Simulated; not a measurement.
**How the conductance of ZrN/ZnO/ZrN changes with thickness**

How fast does the current through ZrN/ZnO/ZrN fall with each added layer? Both electrodes are ZrN rock salt(111); the barrier is ZnO wurtzite(0001) (whole bilayers). In the first transport cell, after relaxation, the nearest pair of electrode and barrier is Zr–O at 2.08 Å, along the normal, at the lower face and Zr–Zn at 2.98 Å, at a slant, at the upper one. All share a net of side 3.29 Å, which strains the lower electrode by +1.1 % and the barrier by +0.0 %, against typed lattice constants near PBE's. The first steps treat the bulk electrodes alone.

Calculated with an electronic-structure code; PBE DFT, plane waves, PAW files, in the first sound run; inputs show where later runs differ.

This is a report of a sequence of runs, with most program output left out.

**1. The structure**

It takes space group R-3m (No. 166, trigonal). The conventional cell has a = 3.290 Å, b = 3.290 Å, c = 7.903 Å, α = 90.00°, β = 90.00°, γ = 120.00°. Nearest to Zr lie 6 N at 2.31 Å. Nearest to N lie 6 Zr at 2.31 Å. Farther neighbours and most contacts between anions are not listed.

**2. The strained electrode**

The electrode is held to the junction's net and relaxed along the normal; its spacing is used for the ideal lead layers.

The input, input.yaml:

```yaml
crystal:
  lattice:
    - [3.29, 0.0, 0.0]
    - [-1.645, 2.8492235785, 0.0]
    - [0.0, 0.0, 7.9034624376]
  atoms:
    - { symbol: Zr, position: [0.0, 0.0, 0.0] }
    - { symbol: "N", position: [0.3333333333, 0.6666666667, 0.1666666667] }
    - { symbol: Zr, position: [0.6666666667, 0.3333333333, 0.3333333333] }
    - { symbol: "N", position: [0.0, 0.0, 0.5] }
    - { symbol: Zr, position: [0.3333333333, 0.6666666667, 0.6666666667] }
    - { symbol: "N", position: [0.6666666667, 0.3333333333, 0.8333333333] }
kpoints:
  mp_grid: { grid: [12, 12, 4] }
scf:
  occupations: { method: fermi_dirac, width: 0.1 }
  max_iter: 150
hamiltonian:
  xc: pbe
relax:
  f_tol: 0.01
  max_steps: 40
  cell: { fix: [a, b, angles] }
```

Run with:

```sh
$ dft run input.yaml --threads 4 --pin off --max-ram 12288MiB --backend cpu --events-out ev --progress --plain --runs-dir out
```

Elapsed: 9.8 s, on 4 threads of Arm Neoverse V1, shared host; peak memory 0.5 GiB.

This run has no spin polarisation although its electron count is odd.

The steps of the relaxation:

```tsv
step	energy less that of the first step (eV)	largest force component (eV/Å)	pressure (GPa)	volume (Å³)
1	0.0000	0.0000	-4.32	74.09
2	-0.0008	0.0000	-2.66	73.57
3	-0.0015	0.0000	-3.56	73.85
4*	-0.0010	0.0000	-3.57	73.85
```

Relaxation steps marked * repeat the geometry before them on a plane-wave basis chosen anew for their cell, so energy and pressure can jump there. Relaxation step 2 was tried and not accepted.

The run keeps the 36 symmetry operations that it works with, so distortions that break them were not tested.

```tsv
conventional cell, symmetrised	before	after	change
a (Å)	3.290	3.290	+0.0 %
b (Å)	3.290	3.290	+0.0 %
c (Å)	7.903	7.878	-0.3 %
volume (Å³/atom)	12.35	12.31	-0.3 %
```

The relaxed structure:

```cif
data_structure
_symmetry_space_group_name_H-M 'P 1'
_symmetry_Int_Tables_number 1
_cell_length_a 3.2900
_cell_length_b 3.2900
_cell_length_c 7.8780
_cell_angle_alpha 90.000
_cell_angle_beta 90.000
_cell_angle_gamma 120.000
_cell_volume 73.85
loop_
_atom_site_label
_atom_site_type_symbol
_atom_site_fract_x
_atom_site_fract_y
_atom_site_fract_z
_atom_site_occupancy
Zr1 Zr 0.00000 0.00000 0.00000 1
N2 N 0.33333 0.66667 0.16667 1
Zr3 Zr 0.66667 0.33333 0.33333 1
N4 N 0.00000 0.00000 0.50000 1
Zr5 Zr 0.33333 0.66667 0.66667 1
N6 N 0.66667 0.33333 0.83333 1
```

Numbers from this step:

| Property | Result |
| --- | --- |
| free energy | -13713.9381 eV |
| Fermi energy | 17.28 eV |
| pressure | -3.574 GPa |

**3. Relaxation**

System of this step: ZrN/ZnO/ZrN. The cell holds 16 atoms: 4 N, 4 Zr, 4 O and 4 Zn. Cell: a = 3.290 Å, b = 3.290 Å, c = 37.297 Å, α = 90.0°, β = 90.0°, γ = 120.0°. Vacuum lies along c.

The starting distances are typed guesses, too rough for a quantity that is exponential in distance. A short slab in vacuum serves: only the barrier and the layers next to it are taken over, and later cells can add or drop layers in the barrier's middle. The dipole correction removes the field that unlike faces would set up across the vacuum.

The input, input.yaml:

```yaml
crystal:
  lattice:
    - [3.29, 0.0, 0.0]
    - [-1.645, 2.8492235785, 0.0]
    - [0.0, 0.0, 37.2973054192]
  atoms:
    - { symbol: "N", position: [0.0, 0.0, 0.2144927069] }
    - { symbol: Zr, position: [0.33333333, 0.66666667, 0.2498101038] }
    - { symbol: "N", position: [0.66666667, 0.33333333, 0.2851275008] }
    - { symbol: Zr, position: [0.0, 0.0, 0.3204448977] }
    - { symbol: O, position: [0.0, 0.0, 0.3864014051] }
    - { symbol: Zn, position: [0.33333333, 0.66666667, 0.4034535753] }
    - { symbol: O, position: [0.33333333, 0.66666667, 0.4574521142] }
    - { symbol: Zn, position: [0.0, 0.0, 0.4745042844] }
    - { symbol: O, position: [0.0, 0.0, 0.5285028234] }
    - { symbol: Zn, position: [0.33333333, 0.66666667, 0.5455549936] }
    - { symbol: O, position: [0.33333333, 0.66666667, 0.5995535326] }
    - { symbol: Zn, position: [0.0, 0.0, 0.6166057028] }
    - { symbol: Zr, position: [0.33333333, 0.66666667, 0.6795551023] }
    - { symbol: "N", position: [0.66666667, 0.33333333, 0.7148724992] }
    - { symbol: Zr, position: [0.0, 0.0, 0.7501898962] }
    - { symbol: "N", position: [0.33333333, 0.66666667, 0.7855072931] }
kpoints:
  mp_grid: { grid: [8, 8, 1] }
scf:
  occupations: { method: fermi_dirac, width: 0.1 }
  max_iter: 150
hamiltonian:
  xc: pbe
efield:
  axis: 3
  dipole_correction: true
relax:
  f_tol: 0.04
  max_steps: 60
output:
  forces: true
```

The job ended after 60 s (4 threads; peak memory 1 GiB).

Relaxation path:

```tsv
step	energy less that of the first step (eV)	largest force component (eV/Å)
1	0.0000	5.5307
2	-2.8902	2.2265
3	-3.8206	0.6489
4	-3.9381	0.3914
5	-3.9716	0.2261
6	-3.9792	0.0827
7	-3.9800	0.0218
```

Forces are held to the 6 operations that the run works with; a distortion that breaks them can't arise in this run.

The atoms that moved most (Å):

```tsv
atom	dx	dy	dz	length
N1	0.000	0.000	0.627	0.627
N16	0.000	0.000	-0.433	0.433
N3	0.000	0.000	0.432	0.432
N14	0.000	0.000	-0.233	0.233
Zr4	0.000	0.000	0.231	0.231
O7	0.000	0.000	-0.161	0.161
O5	0.000	0.000	-0.149	0.149
O9	0.000	0.000	-0.135	0.135
```

Numbers from this step:

```yaml
free_energy: -33827.9651 eV
fermi_energy: 4.803 eV
work_function_upper_face: 5.426 eV
work_function_lower_face: 5.530 eV
dipole_moment: 0.005404 e·Å
dipole_field: 0.002797 V/Å
```

The largest force component on a free atom ends at 0.022 eV/Å. The work functions of the outer faces are 5.53 and 5.43 eV.

**4. The open system: T(E)**

This step: PBE DFT, plane waves, PAW files; ballistic transmission by layer matching between semi-infinite leads.

System of this step: ZrN/ZnO/ZrN. The cell holds 38 atoms: 16 Zr, 14 N, 4 O and 4 Zn. Its edges and angles: a = 3.290 Å, b = 3.290 Å, c = 63.501 Å, α = 90.0°, β = 90.0°, γ = 120.0°. Regions: left electrode, 15 atoms (8 Zr and 7 N); barrier, 8 atoms (4 O and 4 Zn); right electrode, 15 atoms (8 Zr and 7 N). Vacuum lies along c.

The relaxed core is set between ideal electrode layers (this cell holds 8 atomic planes between the electrodes; where that differs from the relaxed slab, whole periods were copied in or cut out without a new relaxation), which the solver continues as semi-infinite leads. A wide energy window on a coarse mesh (12×12) shows where the Fermi level lies against the barrier's bands; the projected density of states shows how far the metals' states reach in.

The input, input.yaml:

```yaml
crystal:
  lattice:
    - [3.29, 0.0, 0.0]
    - [-1.645, 2.8492235785, 0.0]
    - [0.0, 0.0, 63.501116907]
  atoms:
    - { symbol: Zr, position: [0.33333333, 0.66666667, 0.1102342816] }
    - { symbol: "N", position: [0.66666667, 0.33333333, 0.1309110081] }
    - { symbol: Zr, position: [0.0, 0.0, 0.1515877346] }
    - { symbol: "N", position: [0.33333333, 0.66666667, 0.1722644611] }
    - { symbol: Zr, position: [0.66666667, 0.33333333, 0.1929411876] }
    - { symbol: "N", position: [0.0, 0.0, 0.2136179142] }
    - { symbol: Zr, position: [0.33333333, 0.66666667, 0.2342946407] }
    - { symbol: "N", position: [0.66666667, 0.33333333, 0.2549713672] }
    - { symbol: Zr, position: [0.0, 0.0, 0.2756480937] }
    - { symbol: "N", position: [0.33333333, 0.66666667, 0.2963248202] }
    - { symbol: Zr, position: [0.66666667, 0.33333333, 0.3170015468] }
    - { symbol: "N", position: [0.0, 0.0, 0.3376782733] }
    - { symbol: Zr, position: [0.33333333, 0.66666667, 0.3583549998] }
    - { symbol: "N", position: [0.66666667, 0.33333333, 0.3790317263] }
    - { symbol: Zr, position: [0.0, 0.0, 0.3966103954] }
    - { symbol: O, position: [0.0, 0.0, 0.429358026] }
    - { symbol: Zn, position: [0.33333333, 0.66666667, 0.4402014001] }
    - { symbol: O, position: [0.33333333, 0.66666667, 0.4709120413] }
    - { symbol: Zn, position: [0.0, 0.0, 0.4821368162] }
    - { symbol: O, position: [0.0, 0.0, 0.5130476911] }
    - { symbol: Zn, position: [0.33333333, 0.66666667, 0.5240389526] }
    - { symbol: O, position: [0.33333333, 0.66666667, 0.5549876704] }
    - { symbol: Zn, position: [0.0, 0.0, 0.5673838118] }
    - { symbol: Zr, position: [0.33333333, 0.66666667, 0.6034767634] }
    - { symbol: "N", position: [0.66666667, 0.33333333, 0.6209682737] }
    - { symbol: Zr, position: [0.0, 0.0, 0.6416450002] }
    - { symbol: "N", position: [0.33333333, 0.66666667, 0.6623217267] }
    - { symbol: Zr, position: [0.66666667, 0.33333333, 0.6829984532] }
    - { symbol: "N", position: [0.0, 0.0, 0.7036751798] }
    - { symbol: Zr, position: [0.33333333, 0.66666667, 0.7243519063] }
    - { symbol: "N", position: [0.66666667, 0.33333333, 0.7450286328] }
    - { symbol: Zr, position: [0.0, 0.0, 0.7657053593] }
    - { symbol: "N", position: [0.33333333, 0.66666667, 0.7863820858] }
    - { symbol: Zr, position: [0.66666667, 0.33333333, 0.8070588124] }
    - { symbol: "N", position: [0.0, 0.0, 0.8277355389] }
    - { symbol: Zr, position: [0.33333333, 0.66666667, 0.8484122654] }
    - { symbol: "N", position: [0.66666667, 0.33333333, 0.8690889919] }
    - { symbol: Zr, position: [0.0, 0.0, 0.8897657184] }
kpoints:
  mp_grid: { grid: [12, 12, 1] }
scf:
  occupations: { method: fermi_dirac, width: 0.1 }
  max_iter: 150
hamiltonian:
  xc: pbe
output:
  transmission:
    kmesh: [12, 12]
    e_range: [-2, 3]
    de: 0.1
    leads: [[6, 8], [30, 32]]
  dos: { projected: true, e_range: [-6, 5], de: 0.05 }
  write_potential: true
  write_density: true
  volumetric_format: npy
  elf: true
```

Run time: 4.6 min. Hardware: 4 threads; peak memory 4.1 GiB; 18 min of CPU time.

This step gave:

| Property | Result |
| --- | --- |
| free energy | -87911.1871 eV |
| Fermi energy | 11.77 eV |
| level to which the leads are filled | 0 eV from the Fermi level |
| transmission at the Fermi level (a spin, zone mean) | 0.01772 |
| channels of the lower lead | 1.375 |
| channels of the upper lead | 1.375 |
| potential step in the lower lead | 32.2 meV |
| potential step in the upper lead | 38.3 meV |

One spin. Transmission, zone mean against energy, zero at the Fermi level:

```tsv
energy (eV)	transmission, zone mean
-2.00	4.1e-6
-1.90	2.2e-6
-1.70	9.5e-7
-1.60	1.1e-6
-1.50	1.3e-4
-1.30	2.4e-5
-1.20	2.4e-5
-1.10	5.2e-5
-0.90	1.0e-4
-0.80	1.4e-4
-0.60	6.3e-4
-0.50	4.9e-4
-0.40	6.5e-4
-0.20	0.00236
-0.10	0.00435
0.00	0.0177
0.20	0.0342
0.30	0.0277
0.40	0.0236
0.60	0.0638
0.70	0.0581
0.80	0.0454
1.00	0.0374
1.10	0.0694
1.20	0.0540
1.40	0.0771
1.50	0.0798
1.60	0.0865
1.80	0.160
1.90	0.179
2.10	0.120
2.20	0.125
2.30	0.159
2.50	0.162
2.60	0.187
2.70	0.164
2.90	0.162
3.00	0.206
```

One spin. The open channels, zone mean by energy, zero at the Fermi level:

```tsv
energy (eV)	lower lead	upper lead
-2.00	0.396	0.396
-1.80	0.396	0.396
-1.50	0.646	0.646
-1.30	0.729	0.729
-1.00	0.812	0.812
-0.80	0.938	0.896
-0.60	1.10	1.10
-0.30	1.33	1.24
-0.10	1.29	1.29
0.00	1.38	1.38
0.10	1.38	1.38
0.40	1.5	1.5
0.60	1.71	1.71
0.90	1.75	1.75
1.10	1.71	1.79
1.30	1.96	1.96
1.60	1.81	1.81
1.80	1.89	1.89
2.00	2.14	2.14
2.30	2.39	2.39
2.50	2.72	2.72
2.80	3.31	3.35
3.00	3.39	3.40
```

Transmission over k1 and k2. At 0.0000 eV from the Fermi level; zeros and values more than six decades under the largest are shown at that floor.

log10 of the mean of each cell; the least values stand at a floor. Values, 12 rows by 12 columns:
```
-6.3 -6.3 -5.2 -4.0 -4.0 -5.2 -6.3 -6.3 -5.2 -4.6 -4.6 -5.2
-4.4 -5.2 -4.7 -3.8 -4.1 -3.8 -4.7 -5.2 -4.4 -4.6 -6.4 -4.6
-3.7 -4.0 -3.8 -3.4 -3.8 -3.8 -3.4 -3.8 -4.0 -3.7 -4.6 -4.6
-4.4 -4.0 -4.1 -3.8 -2.2 -2.1 -2.2 -3.8 -4.1 -4.0 -4.4 -5.2
-6.3 -5.2 -3.8 -3.8 -2.1 -0.5 -0.5 -2.1 -3.8 -3.8 -5.2 -6.3
-6.4 -6.3 -4.7 -3.4 -2.2 -0.5 -0.4 -0.5 -2.2 -3.4 -4.7 -6.3
-6.3 -6.3 -5.2 -3.8 -3.8 -2.1 -0.5 -0.5 -2.1 -3.8 -3.8 -5.2
-4.4 -5.2 -4.4 -4.0 -4.1 -3.8 -2.2 -2.1 -2.2 -3.8 -4.1 -4.0
-3.7 -4.6 -4.6 -3.7 -4.0 -3.8 -3.4 -3.8 -3.8 -3.4 -3.8 -4.0
-4.4 -4.6 -6.4 -4.6 -4.4 -5.2 -4.7 -3.8 -4.1 -3.8 -4.7 -5.2
-6.3 -5.2 -4.6 -4.6 -5.2 -6.3 -6.3 -5.2 -4.0 -4.0 -5.2 -6.3
-6.4 -6.3 -4.4 -3.7 -4.4 -6.3 -6.4 -6.3 -4.4 -3.7 -4.4 -6.3
```
Columns: k1 (b1) from -0.5 to 0.417; rows upwards: k2 (b2) from -0.5 to 0.417.

Open channels of the lower lead over k1 and k2. At 0.0000 eV from the Fermi level.

Ten even steps from '_' (0.00) to '@' (3.00):
```
------****--------------
--------**----------__--
****----****----****----
--******--**--******----
------****@@@@****------
----------@@@@@@--------
--------****@@@@****----
------******--**--******
**----****----****----**
----__----------**------
----------------****----
------**----------**----
```
Columns: k1 (b1) from -0.5 to 0.417; rows upwards: k2 (b2) from -0.5 to 0.417.

Projected DOS an atom over height of the atomic layer and energy from the Fermi level. Layers: Zr N Zr N Zr N Zr N Zr N Zr N Zr N Zr O Zn O Zn O Zn O Zn Zr N Zr N Zr N Zr N Zr N Zr N Zr N Zr; projections on atoms miss part of the total, and the computed bands can run out at the top of the range; a column is the mean of 3 neighbouring layers, the last of those left over.

Ten even steps from '0' (0.01 states/eV) to '9' (3.26 states/eV), each cell a mean:
```
3121200112132
2121200112122
2111200101112
2111100101112
1010100101011
1111100001111
2010200001003
1010100001002
2000000100002
1000100200001
0000100000000
0000000100000
0000001100000
0000012100000
0000013100000
0000022100100
1212031111111
2222121121222
4545221254534
3534322244444
2222422142322
1111219911111
```
Columns: height of the atomic layer (Å) from 8.31 to 55.8 (not evenly spaced); rows upwards: energy from the Fermi level (eV) from -6 to 2.65.

Valence density in the ca plane at fractional y = 0.000, with atoms of Zr and N and O and Zn within 0.2 Å of it. It is the smooth field of the valence electrons, not physical close to the nuclei.

Ten steps, logarithmic in the rise over the least value, from '0' (0 e/Å³) to '9' (33 e/Å³), each cell a mean:
```
01378522465310001378521000000245553100001345
00134211233100000134210000000134431000001233
00111000011100000111100011111112211111111111
01110000000100001100000012111110001111121100
01110000000110001100000012211110001111121100
00110000001100000110000011111111111111111111
00122100122100000122110000001123321100001122
00256412354200000256410000000135542000001344
01489622566310001489621000000245553100002455
```
Columns run along c (16.0 Å, from fractional 0.46 to 0.71 of the cell), rows up along a (3.3 Å). Atoms in or near the plane, at fractional coordinates: Zn at (0.48, 0.00), O at (0.51, 0.00), Zn at (0.57, 0.00), Zr at (0.64, 0.00), N at (0.70, 0.00).

ELF in the ca plane at fractional y = 0.000, with atoms of Zr and N and O and Zn within 0.2 Å of it. It is the smooth field of the valence electrons, not physical close to the nuclei.

Values, 5 rows by 16 columns, each cell a mean:
```
0.12 0.05 0.33 0.73 0.40 0.07 0.09 0.15 0.54 0.29 0.25 0.66 0.46 0.17 0.37 0.67
0.27 0.18 0.14 0.35 0.15 0.20 0.24 0.22 0.23 0.17 0.34 0.27 0.30 0.27 0.18 0.42
0.44 0.30 0.05 0.11 0.15 0.30 0.43 0.15 0.16 0.26 0.51 0.20 0.46 0.33 0.29 0.16
0.18 0.14 0.21 0.54 0.20 0.14 0.17 0.23 0.31 0.16 0.27 0.43 0.29 0.24 0.18 0.59
0.12 0.02 0.35 0.66 0.46 0.06 0.07 0.11 0.60 0.37 0.29 0.56 0.51 0.16 0.45 0.55
```
Columns run along c (16.0 Å, from fractional 0.46 to 0.71 of the cell), rows up along a (3.3 Å). Atoms in or near the plane, at fractional coordinates: Zn at (0.48, 0.00), O at (0.51, 0.00), Zn at (0.57, 0.00), Zr at (0.64, 0.00), N at (0.70, 0.00).

Electrostatic potential energy in the ca plane at fractional y = 0.000, with atoms of Zr and N and O and Zn within 0.2 Å of it. With pseudopotentials it is smooth inside the atoms' cores, unlike the true potential.

Ten even steps from '0' (-43 eV) to '9' (15 eV), each cell a mean:
```
24872149999973224899999985000268999983017999
47997689999986457999999987412589998997678989
89999999999999889998888998767899988889998888
99999988999999999998777899988999877778998767
99999988899999999998667899999999876678988667
99999999999999999998778899888899987788998778
68999899999997668999888998644789988888888888
35884369999974335999999986100379999985248999
14761038999963114899999984000168999982006999
```
Columns run along c (16.0 Å, from fractional 0.49 to 0.74 of the cell; values clipped at the 3rd and 97th percentile), rows up along a (3.3 Å). Atoms in or near the plane, at fractional coordinates: O at (0.51, 0.00), Zn at (0.57, 0.00), Zr at (0.64, 0.00), N at (0.70, 0.00).

At the Fermi level the transmission is 0.018, as a zone mean for one spin on this coarse mesh. At the Fermi level the layers of this cell's barrier hold from 0.012 to 0.15 states an eV and atom. In the worse lead the potential repeats within 38 meV, which the program flags as too much for a lead, so G carries that doubt.

(Part 1 of 3 ends here.)

[Logs are printed without paths, hosts, clocks, repeated set-up lines and the standing remarks that a program may print on its own settings, such as how far it seeks lower states.]

[Hosts, paths, dates, database ids (printed as entryN), source tags and the programs' standing remarks are cut or masked in the printed files.]
